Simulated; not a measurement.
**Quasiparticle gap of GaN (honeycomb bilayer)**

Wanted: the gap of GaN (honeycomb bilayer) with a many-body correction, and the time that it takes.

Calculated with an electronic-structure code; PBE, then G0W0 on it, plane waves, PAW.

### Step 1. Starting point

The cell holds 4 atoms: 2 Ga and 2 N. Its edges and angles: a = 3.267 Å, b = 3.267 Å, c = 28.100 Å, α = 90.0°, β = 90.0°, γ = 120.0°. Regions: layer 1 (GaN-hc), 2 atoms (1 Ga and 1 N); layer 2 (GaN-hc), 2 atoms (1 Ga and 1 N). Vacuum lies along c.

The structure was relaxed with PBE-D3(BJ). The runs that relaxed it are not among those shown. The Coulomb interaction is cut off across the vacuum.

### Step 2. Bands along the symmetry lines

Levels along a band path and on the mesh show where this functional puts the band edges.

This step: DFT, PBE, plane waves, PAW; PAW set soft_1.

Input file input.yaml:

```yaml
crystal:
  lattice:
    - [3.2666679666, 0.0, 0.0]
    - [-1.6333339833, 2.8290174448, 0.0]
    - [0.0, 0.0, 28.1]
  atoms:
    - { symbol: Ga, position: [0.3333333333, 0.6666666667, 0.4589579169] }
    - { symbol: "N", position: [0.6666666667, 0.3333333333, 0.4564219099] }
    - { symbol: Ga, position: [0.6666666667, 0.3333333333, 0.5410420831] }
    - { symbol: "N", position: [0.3333333333, 0.6666666667, 0.5435780901] }
  periodic: [true, true, false]
kpoints:
  mp_grid: { grid: [6, 6, 1] }
  band_path:
    path:
      - [0, 0, 0]
      - [0.5, 0, 0]
      - [0.3333333333333, 0.3333333333333, 0]
      - [0, 0, 0]
    npoints: 10
hamiltonian:
  xc: pbe
  pseudopotentials: { kind: paw, paw: { folder: soft_1 } }
scf:
  occupations: { method: fermi_dirac, width: 0.02 }
  n_extra_bands: 5
output:
  eigenvalues: true
  write_density: true
  write_potential: true
  elf: true
  volumetric_format: npy
```

Started as:

```bash
dft run input.yaml --threads 4 --pin off --max-ram 17510MiB --backend cpu --events-out ev --progress --plain --runs-dir out
```

Numbers of over 12 decimals in the logs are rounded to 6 here.

The log of the run:

```text
scf.n_extra_bands = 5 over 18 filled bands (N_el = 36.0): the run solves 23 bands
Engine: dft, aarch64-unknown-linux-gnu
Pseudopotentials: kind: paw
Pseudopotential: Ga, paw, valence charge 13, recommended cutoff 420 eV (normal), soft_1/Ga.paw
Pseudopotential: N, paw, valence charge 5, recommended cutoff 420 eV (normal), soft_1/N.paw
Functional definition: PBE
  parameter kappa = 0.804
  parameter beta = 0.066725
  exchange = pbe_x(kappa = kappa, mu = beta*pi^2/3)
  correlation = pbe_c(beta = beta)
Crystal: 4 atoms, lattice volume = 259.685 Å³
Basis set: ecut = 420 eV, 5169 PW (Γ)
Bands: 23, of which v1, the nominal top of the filled ones, is band 18 counted from 1 (17 counted from 0)
Symmetry: 12 space group operations
Space group: P-3m1 (ITA 164), of the structure as read, at distance tolerance 6.4e-5 Å
k-points: 7 of 36
Non-local potential: Ga, projectors of the file, l = 0: 2, l = 1: 2, l = 2: 3, l = 3: 1
Non-local potential: N, projectors of the file, l = 0: 2, l = 1: 2, l = 2: 1
PAW form: soft (Blöchl's): semilocal exchange-correlation on the pseudo side does not see the compensation charge
PAW one-centre angular grid: Ga, 590 points (default); XC on 64 Gauss nodes
PAW one-centre angular grid: N, 110 points (default); XC on 64 Gauss nodes
Initial density: superposition of atomic densities (neutral atoms: chi_scale 0, normalization atom)
Initial wavefunctions: pseudopotential atomic-orbital guess
Functional: x = pbe(κ = 0.804, μ = 0.219515), c = pbe(β = 0.066725)
SCF iter   1: F=—  HF=-8339.372222 eV  |F-HF|=—  |Δ(HF+E_count)|=         —  Δρ=7.25e-2  dr2=1.67e1  ethr=3.10e-3  ⟨swp⟩=10.1  Hψ=1036  notcnv=0
preconditioner: auto → none  [insulator: Δε(μ)=3.920 eV  Ē_g=15.917 eV  σ=0.020 eV  W_gap=1.00  n_scr=16 (ndim 8)  ℏωp=13.8 eV  f_vac=0.756  D(μ)=0.00/eV (n_scr^D=0)  ε∞_Penn≈1.8]
SCF iter   2: F=—  HF=-8336.012646 eV  |F-HF|=—  |Δ(HF+E_count)|=    3.36e0  Δρ=4.93e-2  dr2=5.14e0  ethr=3.10e-3  ⟨swp⟩=4.3  Hψ=473  notcnv=0  defer=7
SCF iter   3: F=—  HF=-8334.674036 eV  |F-HF|=—  |Δ(HF+E_count)|=    1.34e0  Δρ=1.19e-2  dr2=1.96e-1  ethr=3.10e-3  ⟨swp⟩=3.4  Hψ=426  notcnv=0  defer=7
SCF iter   4: F=—  HF=-8334.710955 eV  |F-HF|=—  |Δ(HF+E_count)|=   3.69e-2  Δρ=4.20e-3  dr2=1.51e-1  ethr=5.44e-4  ⟨swp⟩=5.3  Hψ=472  notcnv=0  defer=7
SCF iter   5: F=—  HF=-8334.661860 eV  |F-HF|=—  |Δ(HF+E_count)|=   4.91e-2  Δρ=1.25e-3  dr2=7.23e-3  ethr=4.19e-4  ⟨swp⟩=4.6  Hψ=404  notcnv=0  defer=7
SCF iter   6: F=—  HF=-8334.659772 eV  |F-HF|=—  |Δ(HF+E_count)|=   2.09e-3  Δρ=3.93e-4  dr2=4.12e-4  ethr=2.01e-5  ⟨swp⟩=3.7  Hψ=406  notcnv=0  defer=7
SCF iter   7: F=—  HF=-8334.659851 eV  |F-HF|=—  |Δ(HF+E_count)|=   7.82e-5  Δρ=3.42e-4  dr2=5.97e-4  ethr=1.14e-6  ⟨swp⟩=3.6  Hψ=410  notcnv=0  defer=7
SCF iter   8: F=—  HF=-8334.659624 eV  |F-HF|=—  |Δ(HF+E_count)|=   2.26e-4  Δρ=4.75e-5  dr2=5.72e-6  ethr=1.14e-6  ⟨swp⟩=2.9  Hψ=317  notcnv=0  defer=7
SCF iter   9: F=—  HF=-8334.659627 eV  |F-HF|=—  |Δ(HF+E_count)|=   2.27e-6  Δρ=8.25e-6  dr2=2.60e-7  ethr=1.59e-8  ⟨swp⟩=3.0  Hψ=348  notcnv=0  defer=7
SCF iter  10: F=-8334.659626 eV  HF=-8334.659626 eV  |F-HF|=1.89e-9  |Δ(HF+E_count)|=   1.20e-7  Δρ=7.21e-7  dr2=1.37e-9  ethr=2.78e-10  ⟨swp⟩=15.6  Hψ=862  notcnv=0
SCF 1 converged in 10 iterations: F = -8334.659626 eV  dr2 = 1.37e-9
  greatest PAW one-centre occupation: 0.995 electrons in one spin orbital (limit 2), on the Ga atom at site 2 (counted from 0), in its partial waves of l = 2
NSCF: frozen V_eff on 31 k-points
WARN: The output density's exchange-correlation potential varies sharply where the density is thin. Do not read a vacuum level from v_tot or v_xc, or from such a field of the output density. On a cell that repeats whose density bears no net charge and no dipole along the vacuum's axis use v_es (v_loc + v_h of the components); under efield.dipole_correction with no amplitude use v_es + v_field, which holds any externa [...]
SCF converged after 10 iterations
Free energy (F): -8334.659626 eV
Harris-Foulkes:  -8334.659626 eV  (|F-HF|=1.89e-9)
Internal energy: -8334.659626 eV  (E = F + TS)
E sigma→0 (E₀):  -8334.659626 eV
Fermi energy:    -4.322488 eV
--- Per-component energies (eV) ---
  E_band       = -547.222776
  E_kinetic    = 478.836375
  E_local      = -73914.252273  (includes V_loc(G=0)·N_el)
  E_nonlocal   = -110.378029
  E_hartree    = 37063.746312
  E_xc         = -243.336325
  E_vxc        = -259.950907  (∫ρ·V_xc dr)
  E_paw        = -4247.383719  (= ΣΔE_a)
  E_vpaw       = -868.970929  (= ΣTr[D̂ρ^β])
  E_aug_tail   = 0.001391  (compensation charges beyond the density's cutoff)
  E_ewald      = 32638.106641
  E_smearing   = -0.000000  (= −TS)
  E_closure    = 0.000000  (closes the sum)
  Σ components = -8334.659626   (vs F -8334.659626, Δ=0.00e0)
--- Band table (eV; the first three rows and the last of 7) ---
  k-point 0: bands = [... 14 lower, -6.2516, -6.2516, -5.6725, -5.6725, -3.2904, -1.6960 (-1.6960°), -0.5524 (-0.5553°), -0.2365, ... 1 higher]
  k-point 1: bands = [... 14 lower, -7.3362, -6.7954, -6.0793, -5.7244, -1.9285, -1.0085 (-1.0085°), 0.0929 (0.0891°), 0.3227, ... 1 higher]
  k-point 2: bands = [... 14 lower, -7.8029, -7.6976, -6.8246, -5.4283, -0.9581, -0.4908, 0.4890 (0.4890°), 1.4898, ... 1 higher]
  k-point 6: bands = [... 14 lower, -10.3622, -9.0110, -6.0216, -6.0216, 0.6992, 0.6992, 2.4330, 2.5477, ... 1 higher]
  ° read free of the cell's end (the report's vacuum.weakly_bound_levels)
```

Wall time 3.4 s (4 threads of Arm Neoverse N1, shared host); peak memory 0.52 GiB; 13 s of CPU time.

This step gave:

| Quantity | Value |
| --- | --- |
| filled bands | 18 |
| gap | 2.041 eV |
| valence top at | k = (0.200, 0.200, 0.000) |
| conduction bottom at | Γ |
| least direct gap | 2.382 eV |
| cell height | 28.1 Å |
| thickness between outer atoms | 2.449 Å |
| ionisation potential (top face) | 5.331 eV |
| electron affinity (top face) | 3.290 eV |

Over mesh and path the gap is 2.041 eV, from k = (0.200, 0.200, 0.000) to k = Γ. The least direct gap found is 2.382 eV, at k = Γ. On the 6×6×1 mesh alone the same run gives 2.104 eV, so that mesh misses an edge of PBE: 2.104 − 2.041 = +0.063 eV. The program's warnings for this run: xc potential rough in thin density.

Electronic bands along the path, in eV, zero at the top of the highest nominally filled band:

```csv
point,band 15,band 16,band 17,band 18,band 19,band 20,band 21,band 22
Γ,-0.92,-0.92,-0.34,-0.34,2.04,3.64,4.78,5.09
halfway,-2.77,-1.94,-1.13,-0.20,4.19,4.52,5.75,6.30
M,-2.76,-1.84,-1.63,-0.28,4.04,5.33,6.26,6.30
halfway,-3.89,-2.81,-1.32,-0.28,4.98,6.19,6.61,7.11
K,-5.03,-3.68,-0.69,-0.69,6.03,6.03,7.76,7.88
halfway,-2.84,-2.41,-1.74,-0.06,4.79,4.80,6.47,6.64
Γ,-0.92,-0.92,-0.34,-0.34,2.04,3.64,4.78,5.09
```

Valence density in the ca plane at fractional y = 0.333, with atoms of N and Ga within 0.2 Å of it. It is the smooth field of the valence electrons, not physical close to the nuclei.

Ten steps, logarithmic in the rise over the least value, from '0' (0 e/Å³) to '9' (27 e/Å³), each cell a mean:
```
00000000000000000000123211113321000000000000
00000000000000000001245421147741000000000000
00000000000000000001355531259962000000000000
00000000000000000001245421137741000000000000
00000000000000000000123211112211000000000000
00000000000000000000111110011210000000000000
00000000000000000000011110011210000000000000
00000000000000000000111110011210000000000000
```
Columns run along c (16.0 Å, from fractional 0.17 to 0.74 of the cell), rows up along a (3.3 Å). Atoms in or near the plane, at fractional coordinates: N at (0.46, 0.67), Ga at (0.54, 0.67).

Electrostatic potential energy in the ca plane at fractional y = 0.333, with atoms of N and Ga within 0.2 Å of it. With pseudopotentials it is smooth inside the atoms' cores, unlike the true potential.

Ten even steps from '0' (-16 eV) to '9' (1 eV), each cell a mean:
```
99999999999999999999852477522225899999999999
99999999999999999999500056259951689999999999
99999999999999999999300036179981689999999999
99999999999999999999600057249952689999999999
99999999999999999999853477622236899999999999
99999999999999999998742357776678999999999999
99999999999999999988631257887789999999999999
99999999999999999998753467765578999999999999
```
Columns run along c (16.0 Å, from fractional 0.17 to 0.74 of the cell; values clipped at the 3rd and 97th percentile), rows up along a (3.3 Å). Atoms in or near the plane, at fractional coordinates: N at (0.46, 0.67), Ga at (0.54, 0.67).

### Step 3. The quasiparticle correction

G0W0 replaces the xc potential by a self-energy built once from the orbitals of the start. Levels are corrected in the window of bands that the input names, at points of the mesh.

This step: G0W0 on PBE, plane waves, PAW; PAW set soft_1.

input.yaml, the sections that differ from step 2:

```yaml
kpoints:
  mp_grid: { grid: [6, 6, 1] }
scf:
  occupations: { method: fixed }
  convergence: { dr2_threshold: 1.0e-10 }
gw:
  n_empty_bands: 383
  ecut_chi: 75.0
  qp_bands: [v2, c2]
  qp_kpoints: band_edges
  screening: { model: contour_deformation }
# crystal, hamiltonian: as in step 2
# output: removed
```

The log of the run:

```text
[...]
Crystal: 4 atoms, lattice volume = 259.685 Å³
Basis set: ecut = 420 eV, 5169 PW (Γ)
Bands: 22, of which v1, the nominal top of the filled ones, is band 18 counted from 1 (17 counted from 0)
Symmetry: 12 space group operations
[...]
k-points: 7 of 36
[...]
SCF iter   1: F=—  HF=-8339.372362 eV  |F-HF|=—  |Δ(HF+E_count)|=         —  Δρ=7.25e-2  dr2=1.67e1  ethr=3.10e-3  ⟨swp⟩=6.0  Hψ=762  notcnv=0  defer=12
[...]
SCF iter  13: F=-8334.659626 eV  HF=-8334.659626 eV  |F-HF|=1.82e-11  |Δ(HF+E_count)|=  2.00e-11  Δρ=7.72e-8  dr2=1.45e-11  ethr=1.00e-12  ⟨swp⟩=10.0  Hψ=776  notcnv=0
SCF 1 converged in 13 iterations: F = -8334.659626 eV  dr2 = 1.45e-11
[...]
NSCF: frozen V_eff on 7 k-points
G₀W₀ screening: q 1/7
[... further progress lines ...]
SCF converged after 13 iterations
Free energy (F): -8334.659626 eV
[...]
Internal energy: -8334.659626 eV  (E = F + TS)
E sigma→0 (E₀):  -8334.659626 eV
Fermi energy:    -5.394666 eV
[...]
--- Band table (eV; the first three rows and the last of 7) ---
  k-point 0: bands = [... 14 lower, -6.2516, -6.2516, -5.6725, -5.6725, -3.2904, -1.6960 (-1.6960°), -0.5524, -0.2365]
  k-point 1: bands = [... 14 lower, -7.3363, -6.7954, -6.0793, -5.7244, -1.9285, -1.0085 (-1.0085°), 0.0929, 0.3227]
  k-point 2: bands = [... 14 lower, -7.8029, -7.6976, -6.8246, -5.4283, -0.9581, -0.4908, 0.4890, 1.4898]
  k-point 6: bands = [... 14 lower, -10.3622, -9.0110, -6.0216, -6.0216, 0.6992, 0.6992, 2.4331, 2.5477]
  ° read free of the cell's end (the report's vacuum.weakly_bound_levels)
--- G₀W₀: contour deformation, 6 samples at zero and on the imaginary axis and 2 off it, 36 q-points, 383 empty bands' worth ---
  eigenvalues of the whole cell's RPA ε∞ on this k-mesh (on a slab, of 1 + 4πα/V) = 1.1558, 2.1101, 2.1101; static W/v taken at q = 0 is 0.638529
  bands read: the sum over 401 bands ends inside a degenerate multiplet in 1 slot, whose members it reads at an even weight; the widest, k=0: bands 401 to 402 (counted from 1) at 1/2 each
  gw.qp_kpoints: band_edges: 7 of 7 stored k-points solved, in 1 pass; an edge of the gap read off the rows below is read off those points alone
    ik  band        ε_KS         Σx   Σc(E_QP)       V_xc       Z   E_QP_lin       E_QP  E_QP is
     0    17     -5.6725   -24.1480     2.9837   -20.4514  0.7591    -6.3967    -6.3853  root
     0    18     -5.6725   -24.1480     2.9837   -20.4514  0.7591    -6.3967    -6.3853  root
     0    19     -3.2904    -9.8368    -2.9932   -13.7728  0.8024    -2.3289    -2.3476  root
     0    20     -1.6960   -11.1663    -3.2834   -15.7317  0.7817    -0.3687    -0.4140  root
     1    17     -6.0793   -23.5364     3.0573   -19.7427  0.7566    -6.8283    -6.8155  root
     1    18     -5.7244   -20.5003     3.0175   -16.7167  0.7491    -6.5057    -6.4904  root
     1    19     -1.9285    -9.6816    -2.9603   -13.6319  0.7962    -0.9156    -0.9386  root
     1    20     -1.0085    -8.2771    -2.9766   -12.3024  0.7945     0.0697     0.0402  root
     2    17     -6.8246   -22.5097     3.2128   -18.5304  0.7508    -7.6061    -7.5911  root
     2    18     -5.4283   -21.2436     3.1270   -17.4011  0.7459    -6.1566    -6.1436  root
     2    19     -0.9581    -7.5725    -3.4506   -11.9189  0.7998    -0.0427    -0.0623  root
     2    20     -0.4908    -8.8947    -3.5779   -13.5409  0.7898     0.6087     0.5774  root
     3    17     -6.9608   -20.4628     3.3808   -16.2071  0.7340    -7.8589    -7.8357  root
     3    18     -5.6145   -21.4799     3.2126   -17.5110  0.7440    -6.3860    -6.3709  root
     3    19     -1.2940    -7.9349    -3.6056   -12.3782  0.8034    -0.4402    -0.4564  root
     3    20      0.0034    -9.6269    -3.8946   -14.6546  0.7866     1.1716     1.1365  root
     4    17     -7.0664   -22.2829     3.2208   -18.2458  0.7495    -7.9006    -7.8827  root
     4    18     -5.3947   -21.1273     3.0940   -17.3254  0.7470    -6.1150    -6.1025  root
     4    19     -0.5401    -8.3012    -3.2400   -12.5616  0.7921     0.5089     0.4803  root
     4    20     -0.5339    -6.0099    -3.0743    -9.9115  0.8036     0.3099     0.2934  root
     5    17     -6.9551   -20.3947     3.3523   -16.1569  0.7352    -7.8632    -7.8406  root
     5    18     -5.4672   -21.6405     3.1929   -17.7360  0.7444    -6.1915    -6.1787  root
     5    19     -0.3426    -6.8211    -3.5926   -11.2526  0.7970     0.5133     0.4964  root
     5    20      0.6983    -7.7933    -3.7640   -12.6177  0.7736     1.7922     1.7587  root
     6    17     -6.0216   -21.1646     3.2305   -17.1519  0.7421    -6.8205    -6.8038  root
     6    18     -6.0216   -21.1646     3.2305   -17.1519  0.7421    -6.8205    -6.8038  root
     6    19      0.6992    -6.7949    -3.8399   -11.5711  0.7809     1.6606     1.6355  root
     6    20      0.6992    -6.7949    -3.8399   -11.5711  0.7809     1.6606     1.6355  root
```

Run time: 2.3 min. Hardware: 4 threads; peak memory 1.9 GiB; 8.7 min of CPU time.

Numbers from this step:

```yaml
bands_summed: 401
plane_waves_in_the_screening_matrix: 363
q_points_in_the_mesh: 36
g0w0_gap_over_the_corrected_points: 3.755 eV
k_of_the_valence_top: 0.1667, 0.1667, 0
k_of_the_conduction_bottom: 0, 0, 0
starting_gap_on_the_mesh: 2.104 eV
z_at_the_valence_top: 0.7470
z_at_the_conduction_bottom: 0.8024
least_direct_g0w0_gap_over_the_corrected_points: 4.038 eV
```

Over all 7 irreducible mesh points the G0W0 gap is 3.755 eV, from k = (0.167, 0.167, 0.000) to k = Γ. The PBE gap of this run on the mesh is 2.104 eV. The two states that bound the G0W0 gap lie that far apart at the start, so the correction of the gap is 3.755 − 2.104 = +1.651 eV.

Labels follow the order of the start: v1 is the top filled band, c1 the lowest empty one; levels that stay degenerate share a row, the window can cut a multiplet, doubted levels are not marked in this list, bands outside the window were not corrected, and the list may be a part of the corrected levels. The levels before and after the correction (eV, zero at the valence-band top of each column):

```csv
,conduction bottom,valence top
Kohn-Sham,2.10,0.00
G0W0,3.75,0.00
```

```csv
,level,occupation,energy (eV)
Kohn-Sham,Γ v2-v1,2,-0.278
Kohn-Sham,Γ c1,0,2.104
Kohn-Sham,Γ c2,0,3.699
Kohn-Sham,(0.167 0.167 0) v2,2,-1.672
Kohn-Sham,(0.167 0.167 0) v1,2,0.000
Kohn-Sham,(0.167 0.167 0) c1,0,4.855
Kohn-Sham,(0.167 0.167 0) c2,0,4.861
G0W0,Γ v2-v1,2,-0.283
G0W0,Γ c1,0,3.755
G0W0,Γ c2,0,5.689
G0W0,(0.167 0.167 0) v2,2,-1.780
G0W0,(0.167 0.167 0) v1,2,0.000
G0W0,(0.167 0.167 0) c1,0,6.583
G0W0,(0.167 0.167 0) c2,0,6.396
```

The parts of the quasiparticle energy for the two states that bound the G0W0 gap, in eV on the run's own scale (QP = start + Σx + Σc − Vxc, with Σc at the quasiparticle energy):

```csv
edge,k,band,start,Σx,Σc,Vxc,Z,QP
valence top,"(0.167, 0.167, 0.000)",18,−5.395,−21.127,3.094,−17.325,0.747,−6.103
conduction bottom,Γ,19,−3.290,−9.837,−2.993,−13.773,0.802,−2.348
```

(Part 1 of 2 ends here.)

[Paths, hosts, dates, memory and timing lines, banners, echoed tables and standing remarks are left out of the program output.]

[Logs are printed without paths, hosts, clocks, repeated set-up lines and the standing remarks that a program may print on its own settings, such as how far it seeks lower states.]

[Runs of the session that timed out or met a known fault of the program may be left out.]

[Cells called generated may have been cut or substituted from an entry of the Crystallography Open Database or the Materials Project.]

[Hosts, paths, dates, database ids (printed as entryN), source tags and the programs' standing remarks are cut or masked in the printed files.]
